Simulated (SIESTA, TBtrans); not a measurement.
# Green-function transport: 1,4-benzenediamine between adatoms on two Cu(111) faces, 3 x 3 cell, part 3 of 3

Aim: how much does the transmission of 1,4-benzenediamine between adatoms on two Cu(111) faces, 3 x 3 cell hang on the level of theory, and what does each level cost? The current runs along the third cell vector; the first and last atoms are layers of the leads.

SIESTA 5.4.2 and TBtrans 5.4.2; PBE, numerical atomic orbitals (DZP), PseudoDojo norm-conserving files converted to PSML; other levels are named step by step (the session's first sound run).

So far, conductance (G₀): step 4 (transmission at zero bias, case PBE, DZP) 0.0102. Also open channels of the lead: step 4 7.31.

In doubt: a PseudoDojo file used here is known to give poor structures and forces (steps 5, 6), which bears on pressures, cells, forces and phonons.

### Step 5. Self-consistent junction, 0 V, case basis SZP

This step: PBE, numerical atomic orbitals (SZP), PseudoDojo norm-conserving files converted to PSML; periodic run of the junction (SIESTA 5.4.2).

Changed here: basis SZP. A smaller basis is cheaper as a rule and a larger one more complete; the conductance shows what that is worth. The electrode was run again at this level first.

Input file DEV.fdf:

```
SystemLabel DEV
NumberOfAtoms 90
NumberOfSpecies 4
%block ChemicalSpeciesLabel
  1 29 Cu
  2 1 H
  3 7 N
  4 6 C
%endblock ChemicalSpeciesLabel
LatticeConstant 1.0 Ang
%block LatticeVectors
  7.721606 0.000000 0.000000
  3.860803 6.687107 0.000000
  0.000000 0.000000 27.217942
%endblock LatticeVectors
AtomicCoordinatesFormat Ang
%block AtomicCoordinatesAndAtomicSpecies
  0.000000 0.000000 1.050777 1
  1.286934 2.229036 1.050777 1
  2.573869 4.458071 1.050777 1
  2.573869 0.000000 1.050777 1
  3.860803 2.229036 1.050777 1
  5.147737 4.458071 1.050777 1
  5.147737 0.000000 1.050777 1
  6.434672 2.229036 1.050777 1
  7.721606 4.458071 1.050777 1
  1.286934 0.743012 3.152332 1
  2.573869 2.972048 3.152332 1
  3.860803 5.201083 3.152332 1
  3.860803 0.743012 3.152332 1
  5.147737 2.972048 3.152332 1
  6.434672 5.201083 3.152332 1
  6.434672 0.743012 3.152332 1
  7.721606 2.972048 3.152332 1
  9.008540 5.201083 3.152332 1
  2.573869 1.486024 5.253887 1
  3.860803 3.715059 5.253887 1
  5.147737 5.944095 5.253887 1
  5.147737 1.486024 5.253887 1
  6.434672 3.715059 5.253887 1
  7.721606 5.944095 5.253887 1
  7.721606 1.486024 5.253887 1
  9.008540 3.715059 5.253887 1
  10.295475 5.944095 5.253887 1
  3.860803 2.229036 7.145287 1
  3.854158 0.554518 8.588202 2
  5.314317 1.397561 8.588203 2
  4.338640 1.401418 8.867954 3
  4.139411 1.746483 10.209241 4
  5.936891 2.930764 10.358959 2
  2.215076 0.781914 10.358961 2
  5.026984 2.606877 10.856089 4
  2.950510 1.407992 10.856090 4
  4.771094 3.050080 12.158741 4
  2.694620 1.851195 12.158742 4
  5.506525 3.676159 12.655870 2
  1.784713 1.527309 12.655872 2
  3.582193 2.711589 12.805591 4
  3.382965 3.056653 14.146879 3
  3.867446 3.903553 14.426630 2
  2.407288 3.060510 14.426630 2
  3.860803 2.229036 15.869545 1
  1.286934 0.743012 17.760945 1
  2.573869 2.972048 17.760945 1
  3.860803 5.201083 17.760945 1
  3.860803 0.743012 17.760945 1
  5.147737 2.972048 17.760945 1
  6.434672 5.201083 17.760945 1
  6.434672 0.743012 17.760945 1
  7.721606 2.972048 17.760945 1
  9.008540 5.201083 17.760945 1
  2.573869 1.486024 19.862500 1
  3.860803 3.715059 19.862500 1
  5.147737 5.944095 19.862500 1
  5.147737 1.486024 19.862500 1
  6.434672 3.715059 19.862500 1
  7.721606 5.944095 19.862500 1
  7.721606 1.486024 19.862500 1
  9.008540 3.715059 19.862500 1
  10.295475 5.944095 19.862500 1
  0.000000 0.000000 21.964055 1
  1.286934 2.229036 21.964055 1
  2.573869 4.458071 21.964055 1
  2.573869 0.000000 21.964055 1
  3.860803 2.229036 21.964055 1
  5.147737 4.458071 21.964055 1
  5.147737 0.000000 21.964055 1
  6.434672 2.229036 21.964055 1
  7.721606 4.458071 21.964055 1
  1.286934 0.743012 24.065610 1
  2.573869 2.972048 24.065610 1
  3.860803 5.201083 24.065610 1
  3.860803 0.743012 24.065610 1
  5.147737 2.972048 24.065610 1
  6.434672 5.201083 24.065610 1
  6.434672 0.743012 24.065610 1
  7.721606 2.972048 24.065610 1
  9.008540 5.201083 24.065610 1
  2.573869 1.486024 26.167165 1
  3.860803 3.715059 26.167165 1
  5.147737 5.944095 26.167165 1
  5.147737 1.486024 26.167165 1
  6.434672 3.715059 26.167165 1
  7.721606 5.944095 26.167165 1
  7.721606 1.486024 26.167165 1
  9.008540 3.715059 26.167165 1
  10.295475 5.944095 26.167165 1
%endblock AtomicCoordinatesAndAtomicSpecies
XC.Functional GGA
XC.Authors PBE
PAO.BasisSize SZP
PAO.EnergyShift 0.01 Ry
PAO.SplitNorm 0.15
Mesh.Cutoff 300 Ry
ElectronicTemperature 300 K
Spin non-polarized
MaxSCFIterations 200
SCF.MustConverge true
SCF.DM.Tolerance 0.0001
SCF.H.Tolerance 0.001 eV
SCF.Mixer.Method Pulay
SCF.Mixer.Weight 0.05
SCF.Mixer.History 10
WriteMullikenPop 1
%block kgrid.MonkhorstPack
  4 0 0 0.0
  0 4 0 0.0
  0 0 2 0.0
%endblock kgrid.MonkhorstPack
%block TS.Elecs
  Left
  Right
%endblock TS.Elecs
%block TS.Elec.Left
  HS ELEC.TSHS
  chemical-potential Left
  semi-inf-direction -A3
  electrode-position 1
  bulk false
  Eta 0.0001 eV
  Out-of-core true
  tbt.Out-of-core false
%endblock TS.Elec.Left
%block TS.Elec.Right
  HS ELEC.TSHS
  chemical-potential Right
  semi-inf-direction +A3
  electrode-position end -1
  bulk false
  Eta 0.0001 eV
  Out-of-core true
  tbt.Out-of-core false
%endblock TS.Elec.Right
%block TS.ChemPots
  Left
  Right
%endblock TS.ChemPots
%block TS.ChemPot.Left
  mu V/2
  contour.eq
    begin
      C-Left
      T-Left
    end
%endblock TS.ChemPot.Left
%block TS.Contour.C-Left
  part circle
  from -130.0 eV + V/2 to -10 kT + V/2
  points 40
  method g-legendre
%endblock TS.Contour.C-Left
%block TS.Contour.T-Left
  part tail
  from prev to inf
  points 10
  method g-fermi
%endblock TS.Contour.T-Left
%block TS.ChemPot.Right
  mu -V/2
  contour.eq
    begin
      C-Right
      T-Right
    end
%endblock TS.ChemPot.Right
%block TS.Contour.C-Right
  part circle
  from -130.0 eV - V/2 to -10 kT - V/2
  points 40
  method g-legendre
%endblock TS.Contour.C-Right
%block TS.Contour.T-Right
  part tail
  from prev to inf
  points 10
  method g-fermi
%endblock TS.Contour.T-Right
TS.Elecs.Neglect.Principal true
TS.Contours.Eq.Pole 2.5 eV
%block TS.Contours.nEq
  neq
%endblock TS.Contours.nEq
%block TS.Contour.nEq.neq
  part line
  from -|V|/2 - 5 kT to |V|/2 + 5 kT
  delta 0.02 eV
  method mid-rule
%endblock TS.Contour.nEq.neq
SaveElectrostaticPotential true
DM.UseSaveDM true
SolutionMethod diagon
TS.HS.Save true
```

The run is started by

```
$ OMP_NUM_THREADS=1 mpirun -n 4 siesta DEV.fdf > szp.scf0.out
```

Output:

```text
[...]
initatomlists: Number of atoms, orbitals, and projectors:     90  1066  1436
siesta: k-grid: Number of k-points = 23
Attempting to read DM from file... Failed...
InitMesh: MESH = 72 x 72 x 288 = 1492992
[...]
iscf     Eharris(eV)        E_KS(eV)     FreeEng(eV)     dDmax    Ef(eV) dHmax(eV)
[...]
scf:   24  -383341.394499  -383341.394499  -383341.473109  0.000020 -1.866528  0.002311
   scf:   25  -383341.394501  -383341.394500  -383341.473112  0.000035 -1.866901  0.002181
   scf:   26  -383341.394517  -383341.394509  -383341.473113  0.000036 -1.867368  0.001594
   scf:   27  -383341.394512  -383341.394511  -383341.473114  0.000020 -1.867629  0.000701
[...]
SCF Convergence by DM+H criterion
max |DM_out - DM_in|         :     0.0000195938
max |H_out - H_in|      (eV) :     0.0007012370
SCF cycle converged after 27 iterations
siesta:         Total = -383341.394511
siesta:         Fermi =      -1.867629
dhscf: Vacuum level (max, mean) =    1.720511    1.326900 eV
Job completed
```

The job ended after 17 min (4 MPI ranks of Arm Neoverse V1, shared host; peak memory 1.4 GiB).

This step gave:

* free energy: -383341.4731 eV
* Fermi energy: -1.868 eV
* orbitals: 1066

The largest force on an atom between the electrode layers is 2.5 eV/Å, so this geometry lies well off its minimum at this level.

### Step 6. T(E) at 0 V, case basis SZP

This step: PBE, numerical atomic orbitals (SZP), PseudoDojo norm-conserving files converted to PSML; Hamiltonian of the periodic cell between leads' self-energies (TBtrans 5.4.2).

Input file TBT.fdf:

```
TS.Voltage 0 eV
TBT.HS DEV.TSHS
%block TBT.k
  4 0 0 0.0
  0 4 0 0.0
  0 0 1 0.0
%endblock TBT.k
%block TBT.Contour.line
  from -1.02 eV to 1.02 eV
  delta 0.04 eV
  method mid-rule
%endblock TBT.Contour.line
TBT.T.Bulk true
TBT.DOS.Gf true
TBT.T.Eig 3
TBT.Elecs.Eta 0.0001 eV
%include DEV.fdf
```

The run is started by

```
$ OMP_NUM_THREADS=1 mpirun -n 4 tbtrans TBT.fdf > szp.tbt0.out
```

Output:

```text
[set-up: chosen lines alone; mixer, timer, moment and ruler lines and repeats of a warning are left out throughout]
                           *  WELCOME TO TBtrans  *
reinit: Reading from file TBT.fdf
reinit: System Label: DEV
tbt: Number of transport k-points = 10
tbt: Electronic temperature (reference)             =  300.0000 K
tbt: No applied bias
tbt:           >> Electrodes <<
tbt: >> Left
tbt:   Chemical shift                               =    0.000000 eV
tbt:   Electronic temperature                       =  300.000000 K
[...]
tbt:   Electronic temperature                       =  300.000000 K
tbt:   Electrode self-energy imaginary Eta          =  0.1000E-03 eV
ts:              >> TBtrans contour <<
 Left principal cell is perfect!
 Right principal cell is perfect!
Region (36): [A]-device
  [ 28 -- 63 ]
  [ 1 -- 27 ]
  [ 28 -- 36 ]
  [ 64 -- 90 ]
  [ 45 -- 63 ]
Region (3): [TRI] device region
tbt: [memory] sum of electrode and sparse: 32.978 MB
tbt: Estimated file size of DEV.TBT.nc: 2.098 MB
[...]
Currents (ensure entire Fermi function window):
Left -> Right, V [V] / I [A]:  0.00000     V /  0.00000     A
Left -> Right, V [V] / P [W]:  0.00000     V /  0.00000     W
```

Elapsed: 9.5 min, on 4 MPI ranks; peak memory 0.43 GiB.

Numbers from this step:

| Property | Result |
| --- | --- |
| transmission at the Fermi level | 0.01720 |
| conductance | 0.01836 G₀ |

One spin. Transmission against energy, zero at the Fermi level:

```tsv
energy (eV)	transmission
-1.000	0.0149
-0.920	0.0140
-0.800	0.0140
-0.720	0.0245
-0.680	0.0252
-0.600	0.0142
-0.520	0.0116
-0.440	0.0120
-0.320	0.0134
-0.240	0.0149
-0.160	0.0174
-0.040	0.0336
0.000	0.0172
0.040	0.00941
0.160	0.00951
0.240	0.0109
0.320	0.0129
0.440	0.0199
0.480	0.0559
0.520	0.0495
0.600	0.0266
0.720	0.0373
0.800	0.0495
0.880	0.0626
0.920	0.0441
1.000	0.0933
```

The conductance is 0.0184 G0, 1.8 times that of the case PBE, DZP. At the Fermi level one eigenchannel carries it, with T = 0.017 (means over the transverse mesh).

### Step 7. Levels compared

This step: transmission of one junction over levels of basis, functional and code, with cost (SIESTA post-processed).

The levels are set side by side. They share one geometry, unless a row names other leads, so they differ by the settings that each row names.

Times from shared hosts. Ladder, by row:

```tsv
level	program	T at E_F, sum over listed spins	conductance (G0)	r.m.s. of T(E) from the first row	core-minutes, all zero-bias steps
PBE, DZP	TBtrans	0.007267	0.01024	0	306.3
basis SZP	TBtrans	0.0172	0.01836	0.02617	113.4
```

1e-10 stands for smaller values and for energies where a level's lead has no channel. The transmission by energy, zero at the Fermi level:

```tsv
energy (eV)	PBE, DZP	basis SZP
-1.000	0.0364	0.0149
-0.960	0.0325	0.0144
-0.880	0.0366	0.0139
-0.840	0.0447	0.0138
-0.800	0.0561	0.0140
-0.760	0.0597	0.0191
-0.720	0.0455	0.0245
-0.680	0.0276	0.0252
-0.640	0.0205	0.0194
-0.560	0.0175	0.0122
-0.520	0.0171	0.0116
-0.440	0.0169	0.0120
-0.400	0.0170	0.0124
-0.360	0.0173	0.0129
-0.280	0.0183	0.0141
-0.240	0.0192	0.0149
-0.200	0.0209	0.0160
-0.120	0.0335	0.0195
-0.080	0.0378	0.0232
-0.040	0.0105	0.0336
0.000	0.00727	0.0172
0.040	0.00677	0.00941
0.080	0.00671	0.00872
0.120	0.00675	0.00900
0.200	0.00694	0.0102
0.240	0.00706	0.0109
0.280	0.00720	0.0118
0.360	0.00754	0.0142
0.400	0.00773	0.0161
0.440	0.00795	0.0199
0.520	0.00846	0.0495
0.560	0.00875	0.0262
0.640	0.00940	0.0291
0.680	0.00975	0.0327
0.720	0.0101	0.0373
0.800	0.0108	0.0495
0.840	0.00950	0.0569
0.880	0.00456	0.0626
0.960	0.00500	0.0605
1.000	0.00537	0.0933
```

### Step 8. Summary of results

```
conductance, PBE, DZP  : 0.0102 G₀
conductance, basis SZP : 0.0184 G₀
```

**Reading.** The conductance is 0.0102 G0 by PBE, DZP and spans 0.0102 (PBE, DZP) to 0.0184 G0 (basis SZP) over the 2 levels of the ladder counted here; side tests aren't counted. So the choice matters moderately. A band edge or a sharp feature lies within a few thermal energies of the Fermi level, so the conductance differs from T(E_F), and it and the thermopower move with small shifts of the levels. Among rungs that give a conductance the cost spans 113 to 306 core-minutes on shared hosts, where costs within about 30 % count as alike and the number of cycles enters too; no other level comes within 10 % of the conductance by PBE, DZP. The geometry stands as built, unrelaxed; at zero bias the first case bears forces up to 1.2 eV/Å on atoms away from the electrode layers. Semilocal functionals misplace molecular levels, as a rule towards the Fermi level. The lower face lies in the electrode layer itself, so the junction's own Hamiltonian is kept there and the leads enter by their self-energies alone. In the case basis SZP T(E) doesn't run one way near the Fermi level; it lies from 0.0087 to 0.034 within 0.08 eV. The transverse mesh and the energy step were not refined, so the conductance is not shown to be converged. Of the session's 7 records, 1 is not shown: repeated electrode runs and relaxations, cycles of the same form as earlier ones, some side tests of settings, or summaries that rest on unsound runs.

[Logs are printed without paths, hosts, clocks, repeated set-up lines and the standing remarks that a program may print on its own settings, such as how far it seeks lower states.]

[Hosts, paths, dates, database ids (printed as entryN), source tags and the programs' standing remarks are cut or masked in the printed files.]

[The hand estimate by Mott's formula is printed only where it lies within 25 % of the full integral.]
